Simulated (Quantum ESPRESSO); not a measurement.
# Zn5Cd3S8 (Cd on 38 % of the Zn sites, one arrangement): spectral function in the small cell's zone, part 2 of 5

How much of the parent's band structure survives the second element in Zn5Cd3S8 (Cd on 38 % of the Zn sites, one arrangement)? Spin–orbit coupling is left out of the bands unless a step names it.

Quantum ESPRESSO 7.5; DFT, LDA, plane waves, ultrasoft GBRV pseudopotentials, scalar-relativistic.

So far, gap on the k-mesh (eV): step 2 (relaxing the atoms) 1.28.

The structure was built from a prototype and need not be the compound's stable phase.

### Step 3. Self-consistent run

The self-consistent run comes first.

The input, scf.in:

```
&control
  calculation = 'scf'
  prefix = 'pes'
  outdir = './tmp'
  pseudo_dir = './pp'
  tprnfor = .true.
  tstress = .true.
/
&system
  ibrav = 0
  nat = 16
  ntyp = 3
  ecutwfc = 40.0
  ecutrho = 200.0
  occupations = 'smearing'
  nbnd = 110
  smearing = 'fd'
  degauss = 0.00147
/
&electrons
  conv_thr = 9.6e-08
  mixing_beta = 0.5
  electron_maxstep = 120
/
ATOMIC_SPECIES
Cd 112.4140 cd_lda_v1.uspp.F.UPF
Zn 65.3800 zn_lda_v1.uspp.F.UPF
S 32.0600 s_lda_v1.4.uspp.F.UPF
CELL_PARAMETERS angstrom
 0.000000000 5.566876850 5.566876850
 5.566876850 0.000000000 5.566876850
 5.566876850 5.566876850 0.000000000
ATOMIC_POSITIONS crystal
Cd -0.000127380 -0.002632210 -0.000127380
Cd -0.000127380 -0.002632210 0.502886960
Zn -0.000602240 0.501806710 -0.000602240
Zn 0.000093140 0.500352100 0.499777380
Cd 0.502886960 -0.002632210 -0.000127380
Zn 0.500037790 -0.000113360 0.500037790
Zn 0.499777380 0.500352100 0.000093140
Zn 0.499777380 0.500352100 0.499777380
S 0.118232630 0.145302110 0.118232630
S 0.137963410 0.137586370 0.612225110
S 0.130752520 0.607176620 0.130752520
S 0.130752530 0.607176620 0.631318330
S 0.612225110 0.137586370 0.137963410
S 0.612225110 0.137586370 0.612225110
S 0.631318330 0.607176620 0.130752530
S 0.624814700 0.625555910 0.624814700
K_POINTS automatic
4 4 4 0 0 0
```

The run is started by

```sh
$ OMP_NUM_THREADS=1 mpirun -n 4 pw.x -nk 4 -in scf.in > scf.out
```

The log of the run:

```text
[banner, memory and clock lines left out]
Program PWSCF v.7.5 starts

          URL

     Message from routine setup:
     using ibrav=0 with symmetry is DISCOURAGED, use correct ibrav instead

     G-vector sticks info

     bravais-lattice index     =            0
     lattice parameter (alat)  =      14.8773  a.u.
     unit-cell volume          =    2328.4206 (a.u.)^3
     number of atoms/cell      =           16
     number of atomic types    =            3
     number of electrons       =       184.00
     number of Kohn-Sham states=          110
     kinetic-energy cutoff     =      40.0000  Ry
     charge density cutoff     =     200.0000  Ry
     scf convergence threshold =      9.6E-08
     mixing beta               =       0.5000
     number of iterations used =            8  plain     mixing
     Exchange-correlation=  SLA  PZ   NOGX NOGC
                           (   1   1   0   0   0   0   0)

     celldm(1)=  14.877347  celldm(2)=   0.000000  celldm(3)=   0.000000
     celldm(4)=   0.000000  celldm(5)=   0.000000  celldm(6)=   0.000000

     crystal axes: (cart. coord. in units of alat)
               a(1) = (   0.000000   0.707107   0.707107 )
               a(2) = (   0.707107   0.000000   0.707107 )
               a(3) = (   0.707107   0.707107   0.000000 )

     reciprocal axes: (cart. coord. in units 2 pi/alat)
               b(1) = ( -0.707107  0.707107  0.707107 )
               b(2) = (  0.707107 -0.707107  0.707107 )
               b(3) = (  0.707107  0.707107 -0.707107 )

     PseudoPot. # 1 for Cd read from file:
     ./pp/cd_lda_v1.uspp.F.UPF
     Pseudo is Ultrasoft + core correction, Zval = 12.0
     Generated by new atomic code, or converted to UPF format
     Using radial grid of  889 points,  6 beta functions with:
                l(1) =   0
                l(2) =   0
                l(3) =   1
                l(4) =   1
                l(5) =   2
                l(6) =   2
     Q(r) pseudized with  6 coefficients,  rinner =    1.000   1.000   1.000
                                                       1.000   1.000

     PseudoPot. # 2 for Zn read from file:
     ./pp/zn_lda_v1.uspp.F.UPF
     Pseudo is Ultrasoft, Zval = 20.0
     Generated by new atomic code, or converted to UPF format
     Using radial grid of  943 points,  6 beta functions with:
                l(1) =   0
                l(2) =   0
                l(3) =   1
                l(4) =   1
                l(5) =   2
                l(6) =   2
     Q(r) pseudized with  8 coefficients,  rinner =    1.100   1.100   1.100
                                                       1.100   1.100

     PseudoPot. # 3 for S  read from file:
     ./pp/s_lda_v1.4.uspp.F.UPF
     Pseudo is Ultrasoft + core correction, Zval =  6.0
     Generated by new atomic code, or converted to UPF format
     Using radial grid of  907 points,  6 beta functions with:
                l(1) =   0
                l(2) =   0
                l(3) =   1
                l(4) =   1
                l(5) =   2
                l(6) =   2
     Q(r) pseudized with  8 coefficients,  rinner =    1.300   1.300   1.300
                                                       1.300   1.300

     atomic species   valence    mass     pseudopotential
     Cd               12.00   112.41400     Cd( 1.00)
     Zn               20.00    65.38000     Zn( 1.00)
     S                 6.00    32.06000     S ( 1.00)

      6 Sym. Ops. (no inversion) found ( 4 have fractional translation)

   Cartesian axes

     site n.     atom                  positions (alat units)
         1        Cd     tau(   1) = (  -0.0019513  -0.0001801  -0.0019513  )
         2        Cd     tau(   2) = (   0.3537335   0.3555047  -0.0019513  )
         3        Zn     tau(   3) = (   0.3544051  -0.0008517   0.3544051  )
         4        Zn     tau(   4) = (   0.7071983   0.3534618   0.3538682  )
         5        Cd     tau(   5) = (  -0.0019513   0.3555047   0.3537335  )
         6        Zn     tau(   6) = (   0.3535000   0.7071602   0.3535000  )
         7        Zn     tau(   7) = (   0.3538682   0.3534618   0.7071983  )
         8        Zn     tau(   8) = (   0.7071983   0.7067919   0.7071983  )
         9        S      tau(   9) = (   0.1863472   0.1672062   0.1863472  )
        10        S      tau(  10) = (   0.5301968   0.5304634   0.1948431  )
        11        S      tau(  11) = (   0.5217947   0.1849120   0.5217947  )
        12        S      tau(  12) = (   0.8757482   0.5388655   0.5217947  )
        13        S      tau(  13) = (   0.1948431   0.5304634   0.5301968  )
        14        S      tau(  14) = (   0.5301968   0.8658171   0.5301968  )
        15        S      tau(  15) = (   0.5217947   0.5388655   0.8757482  )
        16        S      tau(  16) = (   0.8841455   0.8836214   0.8841455  )

     number of k points=    13  Fermi-Dirac smearing, width (Ry)=  0.0015
                       cart. coord. in units 2pi/alat
        k(    1) = (   0.0000000   0.0000000   0.0000000), wk =   0.0312500
        k(    2) = (   0.1767767   0.1767767  -0.1767767), wk =   0.1875000
        k(    3) = (  -0.3535534  -0.3535534   0.3535534), wk =   0.0937500
        k(    4) = (   0.3535534   0.0000000   0.0000000), wk =   0.1875000
        k(    5) = (  -0.1767767  -0.5303301   0.5303301), wk =   0.1875000
        k(    6) = (   0.0000000  -0.3535534   0.3535534), wk =   0.1875000
        k(    7) = (  -0.7071068   0.0000000   0.0000000), wk =   0.0937500
        k(    8) = (  -0.7071068   0.3535534   0.0000000), wk =   0.1875000
        k(    9) = (  -0.1767767   0.1767767  -0.1767767), wk =   0.0625000
        k(   10) = (   0.3535534  -0.3535534   0.3535534), wk =   0.0312500
        k(   11) = (  -0.5303301   0.1767767   0.5303301), wk =   0.3750000
        k(   12) = (   0.5303301  -0.1767767   0.5303301), wk =   0.1875000
        k(   13) = (  -0.3535534   0.0000000   0.3535534), wk =   0.1875000

     Dense  grid:   110995 G-vectors     FFT dimensions: (  72,  72,  72)

     Smooth grid:    79231 G-vectors     FFT dimensions: (  60,  60,  60)

     Check: negative core charge=   -0.000001

     Initial potential from superposition of free atoms

     starting charge     182.4991, renormalised to     184.0000

     negative rho (up, down):  6.452E-02 0.000E+00
     Starting wfcs are  124 randomized atomic wfcs

     per-process dynamical memory:   192.6 Mb

     Self-consistent Calculation

     iteration #  1     ecut=    40.00 Ry     beta= 0.50
     Davidson diagonalization with overlap
     ethr =  1.00E-02,  avg # of iterations =  5.0

[...]
ethr =  2.45E-08,  avg # of iterations =  3.5

     negative rho (up, down):  6.621E-02 0.000E+00

     total energy              =   -2843.30041485 Ry
     estimated scf accuracy    <       0.00000116 Ry

     iteration #  9     ecut=    40.00 Ry     beta= 0.50
     Davidson diagonalization with overlap
     ethr =  6.30E-10,  avg # of iterations =  8.8

     negative rho (up, down):  6.622E-02 0.000E+00

     total energy              =   -2843.30041682 Ry
     estimated scf accuracy    <       0.00000022 Ry

     iteration # 10     ecut=    40.00 Ry     beta= 0.50
     Davidson diagonalization with overlap
     ethr =  1.21E-10,  avg # of iterations =  3.0

     negative rho (up, down):  6.624E-02 0.000E+00

     End of self-consistent calculation

          k = 0.0000 0.0000 0.0000 (  9841 PWs)   bands (ev):

  -118.1328-118.1328-118.1328-118.0964-118.0962 -72.7732 -72.7731 -72.7731
   -72.7631 -72.7631 -72.7630 -72.7629 -72.7628 -72.7628 -72.7320 -72.7310
   -72.7310 -72.7285 -72.7285 -72.7275  -6.8132  -6.1062  -6.0566  -6.0566
    -6.0036  -5.8087  -5.8087  -5.7780  -1.6342  -1.6342  -1.5086  -1.4874
    -1.4421  -1.4421  -1.3982  -1.3254  -1.3254  -1.3026  -1.3026  -1.1755
    -1.1755  -1.1460  -1.0232  -0.3310  -0.3310  -0.2915  -0.2598  -0.2598
    -0.1867  -0.1867  -0.1771  -0.1578  -0.1578  -0.1205  -0.0124   0.0221
     0.0221   0.0461   0.0461   0.0547   0.0742   0.0742   0.0951   0.1134
     0.1134   0.1806   0.1806   0.1905   0.8942   0.9614   0.9614   0.9640
     1.3746   1.7539   1.7539   3.8477   3.8477   3.8793   3.8968   3.9264
     3.9264   5.0752   5.0923   5.0923   5.1904   5.1904   5.2847   5.3048
     5.3048   6.0020   6.0783   6.0783   7.3578   8.7817   8.9373   8.9373
     8.9400   9.3205   9.3205   9.3299   9.9133   9.9133  10.1486  12.1788
    12.1788  12.1983  12.7105  12.7105  12.7892  12.7894

          k = 0.1768 0.1768-0.1768 (  9918 PWs)   bands (ev):

  -118.1328-118.1328-118.1328-118.0964-118.0962 -72.7732 -72.7731 -72.7731
   -72.7631 -72.7630 -72.7630 -72.7629 -72.7628 -72.7628 -72.7320 -72.7310
   -72.7310 -72.7285 -72.7285 -72.7275  -6.7165  -6.1967  -6.0465  -6.0314
    -5.9839  -5.8479  -5.8406  -5.8102  -1.6276  -1.6158  -1.5083  -1.4858
    -1.4557  -1.4330  -1.3902  -1.3598  -1.3340  -1.3084  -1.2851  -1.2164
[...]
12.1103  12.2040  12.3148  12.4517  12.4890  12.8703

          k =-0.3536-0.3536 0.3536 (  9906 PWs)   bands (ev):

  -118.1328-118.1328-118.1328-118.0964-118.0962 -72.7732 -72.7731 -72.7731
[...]
11.7308  11.9031  12.1949  12.5826  12.7334  12.7847

          k = 0.3536 0.0000 0.0000 (  9965 PWs)   bands (ev):

  -118.1328-118.1328-118.1328-118.0964-118.0963 -72.7732 -72.7731 -72.7731
[...]
12.1545  12.3848  12.3940  12.4819  12.6993  12.7656

          k =-0.1768-0.5303 0.5303 (  9946 PWs)   bands (ev):

  -118.1328-118.1328-118.1328-118.0964-118.0962 -72.7732 -72.7731 -72.7731
[...]
11.8279  11.8708  12.0347  12.4147  12.7016  12.7468

          k = 0.0000-0.3536 0.3536 (  9977 PWs)   bands (ev):

  -118.1328-118.1328-118.1328-118.0964-118.0963 -72.7732 -72.7731 -72.7731
[...]
11.7686  11.8417  12.2320  12.2793  12.6313  12.7344

          k =-0.7071 0.0000 0.0000 (  9922 PWs)   bands (ev):

  -118.1328-118.1328-118.1328-118.0964-118.0962 -72.7732 -72.7731 -72.7731
[...]
12.2178  12.2258  12.2938  12.3548  12.6530  12.8409

          k =-0.7071 0.3536 0.0000 (  9964 PWs)   bands (ev):

  -118.1328-118.1328-118.1328-118.0964-118.0963 -72.7732 -72.7731 -72.7731
[...]
11.6563  11.8652  11.9618  12.1745  12.5791  12.7425

          k =-0.1768 0.1768-0.1768 (  9918 PWs)   bands (ev):

  -118.1328-118.1328-118.1328-118.0964-118.0962 -72.7732 -72.7731 -72.7731
[...]
12.2196  12.2272  12.2272  12.3970  12.3970  13.0173

          k = 0.3536-0.3536 0.3536 (  9906 PWs)   bands (ev):

  -118.1328-118.1328-118.1328-118.0964-118.0962 -72.7732 -72.7731 -72.7731
[...]
11.7405  11.7777  12.0586  12.5475  12.5476  12.9787

          k =-0.5303 0.1768 0.5303 (  9946 PWs)   bands (ev):

  -118.1328-118.1328-118.1328-118.0964-118.0962 -72.7732 -72.7731 -72.7731
[...]
11.7079  11.9294  12.0654  12.3919  12.6981  12.8097

          k = 0.5303-0.1768 0.5303 (  9946 PWs)   bands (ev):

  -118.1328-118.1328-118.1328-118.0964-118.0962 -72.7732 -72.7731 -72.7731
[...]
11.8823  11.9131  12.1407  12.5076  12.6029  12.7441

          k =-0.3536 0.0000 0.3536 (  9977 PWs)   bands (ev):

  -118.1328-118.1328-118.1328-118.0964-118.0963 -72.7732 -72.7731 -72.7731
[...]
-1.2108  -1.2010  -1.1026  -0.3157  -0.2929  -0.2788  -0.2652  -0.2569
    -0.2369  -0.2259  -0.2185  -0.2002  -0.1760  -0.1467  -0.1385  -0.0804
    -0.0268  -0.0060   0.0151   0.0277   0.0433   0.0496   0.0552   0.0671
     0.0785   0.1285   0.1780   0.2908   1.2529   1.2986   1.6086   1.9245
     1.9382   2.2817   2.4446   3.0519   3.6601   3.7048   3.7228   3.8692
     4.1107   4.1834   4.2059   4.3297   4.5644   4.6222   4.9533   4.9864
     5.0433   5.1220   5.3257   5.8624   9.0192   9.5226   9.5683   9.9400
    10.3230  10.3750  10.4806  10.5105  10.7150  10.8102  11.4413  11.6645
    11.7045  11.9096  12.0901  12.1669  12.7137  12.7971

     the Fermi energy is     6.5370 ev

!    total energy              =   -2843.30041683 Ry
     estimated scf accuracy    <       0.00000004 Ry
     smearing contrib. (-TS)   =      -0.00000000 Ry
     internal energy E=F+TS    =   -2843.30041683 Ry

     The total energy is F=E-TS. E is the sum of the following terms:
     one-electron contribution =   -2504.12636434 Ry
     hartree contribution      =    1323.38388167 Ry
     xc contribution           =    -392.00000320 Ry
     ewald contribution        =   -1270.55793096 Ry

     convergence has been achieved in  10 iterations

     negative rho (up, down):  6.624E-02 0.000E+00

     Forces acting on atoms (cartesian axes, Ry/au):

     atom    1 type  1   force =    -0.00035978    0.00004300   -0.00035978
     atom    2 type  1   force =    -0.00004300    0.00035978   -0.00035978
     atom    3 type  2   force =     0.00021323   -0.00021323    0.00021323
     atom    4 type  2   force =     0.00039305   -0.00039305    0.00001624
     atom    5 type  1   force =    -0.00035978    0.00035978   -0.00004300
     atom    6 type  2   force =    -0.00041020    0.00041020   -0.00041020
     atom    7 type  2   force =     0.00001624   -0.00039305    0.00039305
     atom    8 type  2   force =     0.00039305   -0.00001624    0.00039305
     atom    9 type  3   force =    -0.00021414    0.00021414   -0.00021414
     atom   10 type  3   force =     0.00022996   -0.00022996   -0.00038555
     atom   11 type  3   force =     0.00009287    0.00003101    0.00009287
     atom   12 type  3   force =    -0.00003101   -0.00009287    0.00009287
     atom   13 type  3   force =    -0.00038555   -0.00022996    0.00022996
     atom   14 type  3   force =     0.00022996    0.00038555    0.00022996
     atom   15 type  3   force =     0.00009287   -0.00009287   -0.00003101
     atom   16 type  3   force =     0.00014224   -0.00014224    0.00014224

     Total force =     0.001835     Total SCF correction =     0.000491
     SCF correction compared to forces is large: reduce conv_thr to get better values

     Computing stress (Cartesian axis) and pressure

     negative rho (up, down):  6.624E-02 0.000E+00
          total   stress  (Ry/bohr**3)                   (kbar)     P=      -35.35
  -0.00024033  -0.00000847   0.00000847          -35.35       -1.25        1.25
  -0.00000847  -0.00024033  -0.00000847           -1.25      -35.35       -1.25
   0.00000847  -0.00000847  -0.00024033            1.25       -1.25      -35.35

     XML data file, charge density, pseudopotentials, collected wavefunctions

                                        0.00s GPU  (     293 calls)
```

It took 3.2 min on 4 MPI ranks of Arm Neoverse V1, shared host; 13 min of CPU time.

This step gave:

| Item | Value |
| --- | --- |
| pressure | -3.535 GPa |

At this level the gap is 1.28 eV on the k-mesh of the self-consistent run, which can miss the band edges.

[end of part 2 of 5]

[Logs are printed without paths, hosts, clocks, repeated set-up lines and the standing remarks that a program may print on its own settings, such as how far it seeks lower states.]

[Hosts, paths, dates, database ids (printed as entryN), source tags and the programs' standing remarks are cut or masked in the printed files.]

[Maps of the electrostatic potential energy from the unnamed code leave out the sawtooth potential of an applied field or a dipole correction, so their vacuum need not be flat; work functions include it.]
